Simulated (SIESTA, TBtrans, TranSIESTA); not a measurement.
# Transport through 1 layer of Pd in Ag(100), on the host's in-plane sites, first of a series, part 2 of 2

Aim: the trend of the conductance over a series that starts from 1 layer of Pd in Ag(100), on the host's in-plane sites. The current runs along the third cell vector; the first and last atoms are layers of the leads.

SIESTA 5.4.2, TranSIESTA 5.4.2 and TBtrans 5.4.2; PBE, numerical atomic orbitals (DZP), PseudoDojo norm-conserving files converted to PSML; Green functions with half-infinite leads (the session's first sound run).

So far, conductance (G₀): step 4 (T(E) at 0 V, 14 atoms, case layers 1) 0.735; step 6 (2 layers of Pd in Ag(100), on the host's in-plane sites, case …) 0.619; step 8 (16 atoms, case layers 3) 0.523.

In doubt: a PseudoDojo file used here is known to give poor structures and forces (steps 4, 6, 8, 9, 10, 11, 12, 13), which bears on pressures, cells, forces and phonons.

## (9) The junction at zero bias, 16 atoms, case layers 4

This step: PBE, numerical atomic orbitals (DZP), PseudoDojo norm-conserving files converted to PSML; open system by non-equilibrium Green functions (TranSIESTA 5.4.2).

System of this step: 4 layers of Pd in Ag(100), on the host's in-plane sites. The cell holds 16 atoms: 12 Ag and 4 Pd. Its edges and angles: a = 2.934 Å, b = 2.934 Å, c = 32.003 Å, α = 90.0°, β = 90.0°, γ = 90.0°. Regions: left electrode layer, 4 atoms (4 Ag); scattering region, 8 atoms (4 Ag and 4 Pd); right electrode layer, 4 atoms (4 Ag). The structure's axis is c.

Changed here: layers 4.

The input, DEV.fdf:

```
SystemLabel DEV
NumberOfAtoms 16
NumberOfSpecies 2
%block ChemicalSpeciesLabel
  1 47 Ag
  2 46 Pd
%endblock ChemicalSpeciesLabel
LatticeConstant 1.0 Ang
%block LatticeVectors
  2.934493 0.000000 0.000000
  0.000000 2.934493 0.000000
  0.000000 0.000000 32.002684
%endblock LatticeVectors
AtomicCoordinatesFormat Ang
%block AtomicCoordinatesAndAtomicSpecies
  0.000000 0.000000 1.037500 1
  1.467247 1.467247 3.112500 1
  0.000000 0.000000 5.187500 1
  1.467247 1.467247 7.262500 1
  0.000000 0.000000 9.337500 1
  1.467247 1.467247 11.412500 1
  0.000000 0.000000 13.337835 2
  1.467247 1.467247 15.113506 2
  0.000000 0.000000 16.889177 2
  1.467247 1.467247 18.664848 2
  0.000000 0.000000 20.590184 1
  1.467247 1.467247 22.665184 1
  0.000000 0.000000 24.740184 1
  1.467247 1.467247 26.815184 1
  0.000000 0.000000 28.890184 1
  1.467247 1.467247 30.965184 1
%endblock AtomicCoordinatesAndAtomicSpecies
XC.Functional GGA
XC.Authors PBE
PAO.BasisSize DZP
PAO.EnergyShift 0.01 Ry
PAO.SplitNorm 0.15
Mesh.Cutoff 300 Ry
ElectronicTemperature 300 K
Spin non-polarized
MaxSCFIterations 200
SCF.MustConverge true
SCF.DM.Tolerance 0.002
SCF.H.Tolerance 0.03 eV
TS.SCF.DM.Tolerance 0.0001
TS.SCF.H.Tolerance 2.205e-04 Ry
SCF.Mixer.Method Pulay
SCF.Mixer.Weight 0.05
SCF.Mixer.History 10
WriteMullikenPop 1
%block kgrid.MonkhorstPack
  10 0 0 0.0
  0 10 0 0.0
  0 0 2 0.0
%endblock kgrid.MonkhorstPack
%block TS.Elecs
  Left
  Right
%endblock TS.Elecs
%block TS.Elec.Left
  HS ELEC.TSHS
  DM-init bulk
  chemical-potential Left
  semi-inf-direction -A3
  electrode-position 1
  bulk true
  Eta 0.0001 eV
  Out-of-core true
  tbt.Out-of-core false
%endblock TS.Elec.Left
%block TS.Elec.Right
  HS ELEC.TSHS
  DM-init bulk
  chemical-potential Right
  semi-inf-direction +A3
  electrode-position end -1
  bulk true
  Eta 0.0001 eV
  Out-of-core true
  tbt.Out-of-core false
%endblock TS.Elec.Right
%block TS.ChemPots
  Left
  Right
%endblock TS.ChemPots
%block TS.ChemPot.Left
  mu V/2
  contour.eq
    begin
      C-Left
      T-Left
    end
%endblock TS.ChemPot.Left
%block TS.Contour.C-Left
  part circle
  from -110.0 eV + V/2 to -10 kT + V/2
  points 40
  method g-legendre
%endblock TS.Contour.C-Left
%block TS.Contour.T-Left
  part tail
  from prev to inf
  points 10
  method g-fermi
%endblock TS.Contour.T-Left
%block TS.ChemPot.Right
  mu -V/2
  contour.eq
    begin
      C-Right
      T-Right
    end
%endblock TS.ChemPot.Right
%block TS.Contour.C-Right
  part circle
  from -110.0 eV - V/2 to -10 kT - V/2
  points 40
  method g-legendre
%endblock TS.Contour.C-Right
%block TS.Contour.T-Right
  part tail
  from prev to inf
  points 10
  method g-fermi
%endblock TS.Contour.T-Right
TS.Elecs.Neglect.Principal true
TS.Contours.Eq.Pole 2.5 eV
%block TS.Contours.nEq
  neq
%endblock TS.Contours.nEq
%block TS.Contour.nEq.neq
  part line
  from -|V|/2 - 5 kT to |V|/2 + 5 kT
  delta 0.02 eV
  method mid-rule
%endblock TS.Contour.nEq.neq
Diag.ParallelOverK true
SaveElectrostaticPotential true
DM.UseSaveDM true
SolutionMethod transiesta
TS.Voltage 0 eV
TS.SCF.dQ.Converge false
TS.Contours.nEq.Eta 0.005 eV
```

Launch:

```console
> OMP_NUM_THREADS=1 mpirun -n 4 siesta DEV.fdf > s3.scf0.out
```

Run time: 3.8 min. Hardware: 4 MPI ranks of Arm Neoverse V1, shared host; peak memory 0.96 GiB.

The open region is not held to a fixed charge; it ends 8.8e-4 electron under neutrality, which is small.

## (10) T(E) at 0 V, 16 atoms, case layers 4

This step: PBE, numerical atomic orbitals (DZP), PseudoDojo norm-conserving files converted to PSML; open system by non-equilibrium Green functions (TBtrans 5.4.2).

The input, TBT.fdf:

```
TS.Voltage 0 eV
%block TBT.k
  18 0 0 0.0
  0 18 0 0.0
  0 0 1 0.0
%endblock TBT.k
%block TBT.Contour.line
  from -1.02 eV to 1.02 eV
  delta 0.04 eV
  method mid-rule
%endblock TBT.Contour.line
TBT.T.Bulk true
TBT.DOS.Gf true
TBT.T.Eig 0
TBT.Elecs.Eta 0.0001 eV
%include DEV.fdf
```

Launch:

```console
> OMP_NUM_THREADS=1 mpirun -n 4 tbtrans TBT.fdf > s3.tbt0.out
```

Wall time 1.8 min (4 MPI ranks); peak memory 0.2 GiB.

One spin. Transmission against energy, zero at the Fermi level:

| energy (eV) | transmission |
| --- | --- |
| -1.000 | 0.406 |
| -0.920 | 0.420 |
| -0.880 | 0.445 |
| -0.800 | 0.459 |
| -0.720 | 0.466 |
| -0.640 | 0.505 |
| -0.600 | 0.542 |
| -0.520 | 0.591 |
| -0.440 | 0.577 |
| -0.360 | 0.632 |
| -0.320 | 0.595 |
| -0.240 | 0.560 |
| -0.160 | 0.568 |
| -0.120 | 0.589 |
| -0.040 | 0.565 |
| 0.000 | 0.526 |
| 0.040 | 0.575 |
| 0.120 | 0.604 |
| 0.160 | 0.644 |
| 0.240 | 0.675 |
| 0.320 | 0.691 |
| 0.360 | 0.698 |
| 0.440 | 0.709 |
| 0.520 | 0.717 |
| 0.600 | 0.724 |
| 0.640 | 0.717 |
| 0.720 | 0.720 |
| 0.800 | 0.722 |
| 0.880 | 0.741 |
| 0.920 | 0.756 |
| 1.000 | 0.768 |

The conductance is 0.558 G0, 24 % under that of the case layers 1. Per area that is a resistance of 0.00199 Ω µm², or 0.767 fΩ m² once the contact resistance of the lead's 0.9070 channels (thermal mean) is taken off.

## (11) The junction at zero bias, 18 atoms, case layers 5

This step: PBE, numerical atomic orbitals (DZP), PseudoDojo norm-conserving files converted to PSML; open system by non-equilibrium Green functions (TranSIESTA 5.4.2).

System of this step: 5 layers of Pd in Ag(100), on the host's in-plane sites. The cell holds 18 atoms: 13 Ag and 5 Pd. Its edges and angles: a = 2.934 Å, b = 2.934 Å, c = 35.853 Å, α = 90.0°, β = 90.0°, γ = 90.0°. Regions: left electrode layer, 4 atoms (4 Ag); scattering region, 10 atoms (5 Ag and 5 Pd); right electrode layer, 4 atoms (4 Ag). The structure's axis is c.

Changed here: layers 5.

Edit DEV.fdf of step 9 so:

```diff
@@ -1,3 +1,3 @@
 SystemLabel DEV
-NumberOfAtoms 16
+NumberOfAtoms 18
 NumberOfSpecies 2
@@ -11,3 +11,3 @@
   0.000000 2.934493 0.000000
-  0.000000 0.000000 32.002684
+  0.000000 0.000000 35.853354
 %endblock LatticeVectors
@@ -25,8 +25,10 @@
   1.467247 1.467247 18.664848 2
-  0.000000 0.000000 20.590184 1
-  1.467247 1.467247 22.665184 1
-  0.000000 0.000000 24.740184 1
-  1.467247 1.467247 26.815184 1
-  0.000000 0.000000 28.890184 1
-  1.467247 1.467247 30.965184 1
+  0.000000 0.000000 20.440519 2
+  1.467247 1.467247 22.365854 1
+  0.000000 0.000000 24.440854 1
+  1.467247 1.467247 26.515854 1
+  0.000000 0.000000 28.590854 1
+  1.467247 1.467247 30.665854 1
+  0.000000 0.000000 32.740854 1
+  1.467247 1.467247 34.815854 1
 %endblock AtomicCoordinatesAndAtomicSpecies
```

Launch:

```console
> OMP_NUM_THREADS=1 mpirun -n 4 siesta DEV.fdf > s4.scf0.out
```

Wall time 6.1 min (4 MPI ranks); peak memory 1 GiB.

The open region is not held to a fixed charge; it ends 2.6e-4 electron under neutrality, which is small.

## (12) T(E) at 0 V, 18 atoms, case layers 5

This step: PBE, numerical atomic orbitals (DZP), PseudoDojo norm-conserving files converted to PSML; open system by non-equilibrium Green functions (TBtrans 5.4.2).

TBT.fdf is that of step 10.

Launch:

```console
> OMP_NUM_THREADS=1 mpirun -n 4 tbtrans TBT.fdf > s4.tbt0.out
```

Wall time 1.9 min (4 MPI ranks); peak memory 0.2 GiB.

One spin. Transmission against energy, zero at the Fermi level:

```csv
energy (eV),transmission
-1.000,0.381
-0.920,0.399
-0.800,0.412
-0.720,0.456
-0.600,0.537
-0.520,0.604
-0.440,0.539
-0.320,0.545
-0.240,0.604
-0.160,0.568
-0.040,0.578
0.000,0.573
0.040,0.571
0.160,0.655
0.240,0.685
0.320,0.693
0.440,0.693
0.520,0.706
0.600,0.716
0.720,0.725
0.800,0.715
0.920,0.757
1.000,0.765
```

The conductance is 0.577 G0, 22 % under that of the case layers 1. Per area that is a resistance of 0.00193 Ω µm², or 0.701 fΩ m² once the contact resistance of the lead's 0.9070 channels (thermal mean) is taken off.

## (13) The junction at zero bias, 18 atoms, case layers 6

This step: PBE, numerical atomic orbitals (DZP), PseudoDojo norm-conserving files converted to PSML; open system by non-equilibrium Green functions (TranSIESTA 5.4.2).

System of this step: 6 layers of Pd in Ag(100), on the host's in-plane sites. The cell holds 18 atoms: 12 Ag and 6 Pd. Cell: a = 2.934 Å, b = 2.934 Å, c = 35.554 Å, α = 90.0°, β = 90.0°, γ = 90.0°. Regions: left electrode layer, 4 atoms (4 Ag); scattering region, 10 atoms (4 Ag and 6 Pd); right electrode layer, 4 atoms (4 Ag). The structure's axis is c.

Changed here: layers 6.

Edit DEV.fdf of step 11 so:

```diff
@@ -11,3 +11,3 @@
   0.000000 2.934493 0.000000
-  0.000000 0.000000 35.853354
+  0.000000 0.000000 35.554025
 %endblock LatticeVectors
@@ -26,9 +26,9 @@
   0.000000 0.000000 20.440519 2
-  1.467247 1.467247 22.365854 1
-  0.000000 0.000000 24.440854 1
-  1.467247 1.467247 26.515854 1
-  0.000000 0.000000 28.590854 1
-  1.467247 1.467247 30.665854 1
-  0.000000 0.000000 32.740854 1
-  1.467247 1.467247 34.815854 1
+  1.467247 1.467247 22.216190 2
+  0.000000 0.000000 24.141525 1
+  1.467247 1.467247 26.216525 1
+  0.000000 0.000000 28.291525 1
+  1.467247 1.467247 30.366525 1
+  0.000000 0.000000 32.441525 1
+  1.467247 1.467247 34.516525 1
 %endblock AtomicCoordinatesAndAtomicSpecies
```

Launch:

```console
> OMP_NUM_THREADS=1 mpirun -n 4 siesta DEV.fdf > s5.scf0.out
```

It took 6.3 min on 4 MPI ranks; peak memory 1 GiB.

The open region is not held to a fixed charge; it ends 8.7e-4 electron under neutrality, which is small.

## (14) Transmission at zero bias, 18 atoms, case layers 6

This step: PBE, numerical atomic orbitals (DZP), PseudoDojo norm-conserving files converted to PSML; open system by non-equilibrium Green functions (TBtrans 5.4.2).

TBT.fdf is that of step 12.

Launch:

```console
> OMP_NUM_THREADS=1 mpirun -n 4 tbtrans TBT.fdf > s5.tbt0.out
```

Run time: 1.9 min. Hardware: 4 MPI ranks; peak memory 0.21 GiB.

One spin. Transmission against energy, zero at the Fermi level:

| energy (eV) | transmission |
| --- | --- |
| -1.000 | 0.462 |
| -0.920 | 0.400 |
| -0.880 | 0.384 |
| -0.800 | 0.430 |
| -0.760 | 0.541 |
| -0.720 | 0.514 |
| -0.640 | 0.486 |
| -0.600 | 0.525 |
| -0.520 | 0.578 |
| -0.480 | 0.599 |
| -0.440 | 0.556 |
| -0.360 | 0.475 |
| -0.320 | 0.486 |
| -0.240 | 0.499 |
| -0.160 | 0.568 |
| -0.120 | 0.571 |
| -0.040 | 0.566 |
| 0.000 | 0.553 |
| 0.040 | 0.589 |
| 0.120 | 0.589 |
| 0.160 | 0.615 |
| 0.240 | 0.674 |
| 0.320 | 0.688 |
| 0.360 | 0.692 |
| 0.440 | 0.697 |
| 0.520 | 0.699 |
| 0.600 | 0.700 |
| 0.640 | 0.699 |
| 0.720 | 0.707 |
| 0.800 | 0.702 |
| 0.880 | 0.726 |
| 0.920 | 0.742 |
| 1.000 | 0.757 |

The conductance is 0.570 G0, 23 % under that of the case layers 1. Per area that is a resistance of 0.00195 Ω µm², or 0.725 fΩ m² once the contact resistance of the lead's 0.9070 channels (thermal mean) is taken off.

## (15) The series together

The series side by side:

```csv
case,conductance (G₀)
layers 1,0.7352
layers 2,0.6192
layers 3,0.5230
layers 4,0.5578
layers 5,0.5770
layers 6,0.5698
```

The runs together. The transmission by energy, zero at the Fermi level:

| energy (eV) | layers 1 | layers 2 | layers 3 | layers 4 | layers 5 | layers 6 |
| --- | --- | --- | --- | --- | --- | --- |
| -1.000 | 0.453 | 0.360 | 0.438 | 0.406 | 0.381 | 0.462 |
| -0.920 | 0.468 | 0.393 | 0.452 | 0.420 | 0.399 | 0.400 |
| -0.800 | 0.503 | 0.481 | 0.457 | 0.459 | 0.412 | 0.430 |
| -0.680 | 0.538 | 0.537 | 0.582 | 0.491 | 0.517 | 0.465 |
| -0.600 | 0.570 | 0.517 | 0.613 | 0.542 | 0.537 | 0.525 |
| -0.520 | 0.609 | 0.490 | 0.625 | 0.591 | 0.604 | 0.578 |
| -0.400 | 0.657 | 0.474 | 0.573 | 0.580 | 0.492 | 0.525 |
| -0.280 | 0.680 | 0.418 | 0.491 | 0.600 | 0.544 | 0.493 |
| -0.200 | 0.685 | 0.489 | 0.423 | 0.565 | 0.591 | 0.541 |
| -0.120 | 0.701 | 0.577 | 0.426 | 0.589 | 0.560 | 0.571 |
| 0.000 | 0.736 | 0.613 | 0.517 | 0.526 | 0.573 | 0.553 |
| 0.120 | 0.769 | 0.674 | 0.650 | 0.604 | 0.627 | 0.589 |
| 0.200 | 0.787 | 0.702 | 0.690 | 0.665 | 0.677 | 0.652 |
| 0.280 | 0.803 | 0.719 | 0.704 | 0.683 | 0.690 | 0.683 |
| 0.400 | 0.823 | 0.733 | 0.718 | 0.704 | 0.695 | 0.695 |
| 0.520 | 0.844 | 0.731 | 0.730 | 0.717 | 0.706 | 0.699 |
| 0.600 | 0.854 | 0.745 | 0.735 | 0.724 | 0.716 | 0.700 |
| 0.680 | 0.850 | 0.752 | 0.729 | 0.717 | 0.714 | 0.697 |
| 0.800 | 0.833 | 0.765 | 0.744 | 0.722 | 0.715 | 0.702 |
| 0.920 | 0.841 | 0.786 | 0.769 | 0.756 | 0.757 | 0.742 |
| 1.000 | 0.845 | 0.799 | 0.791 | 0.768 | 0.765 | 0.757 |

## (16) Trend over the series

This step: conductance over a series of junctions (SIESTA post-processed).

The members are gathered to read the trend.

The conductance by layers:

| layers | conductance (G0 = 2e²/h, a cell) |
| --- | --- |
| 1.00 | 0.735 |
| 2.00 | 0.619 |
| 3.00 | 0.523 |
| 4.00 | 0.558 |
| 5.00 | 0.577 |
| 6.00 | 0.570 |

## (17) What came out

```
conductance, layers 1 : 0.735 G₀
conductance, layers 6 : 0.570 G₀
```

**Reading.** The conductance goes from 0.735 to 0.570 G0 as the number of layers goes from 1 to 6, not monotonically: its largest value, 0.735 G0, lies at 1 and its least, 0.523 G0, at 3. In the case layers 1 the junction passes 81 % of what the lead's channels allow. The geometry stands as built, unrelaxed. The transverse mesh and the energy step were not refined, so the conductance is not shown to be converged. TranSIESTA warns that the electrodes have fewer than the 20 k-points along the current that it recommends. The film keeps the host's in-plane lattice and layer stacking, a strained phase that need not be stable. Of the session's 19 records, 5 are not shown: repeated electrode runs and relaxations, cycles of the same form as earlier ones, some side tests of settings, or summaries that rest on unsound runs.

[Logs are printed without paths, hosts, clocks, repeated set-up lines and the standing remarks that a program may print on its own settings, such as how far it seeks lower states.]

[Hosts, paths, dates, database ids (printed as entryN), source tags and the programs' standing remarks are cut or masked in the printed files.]
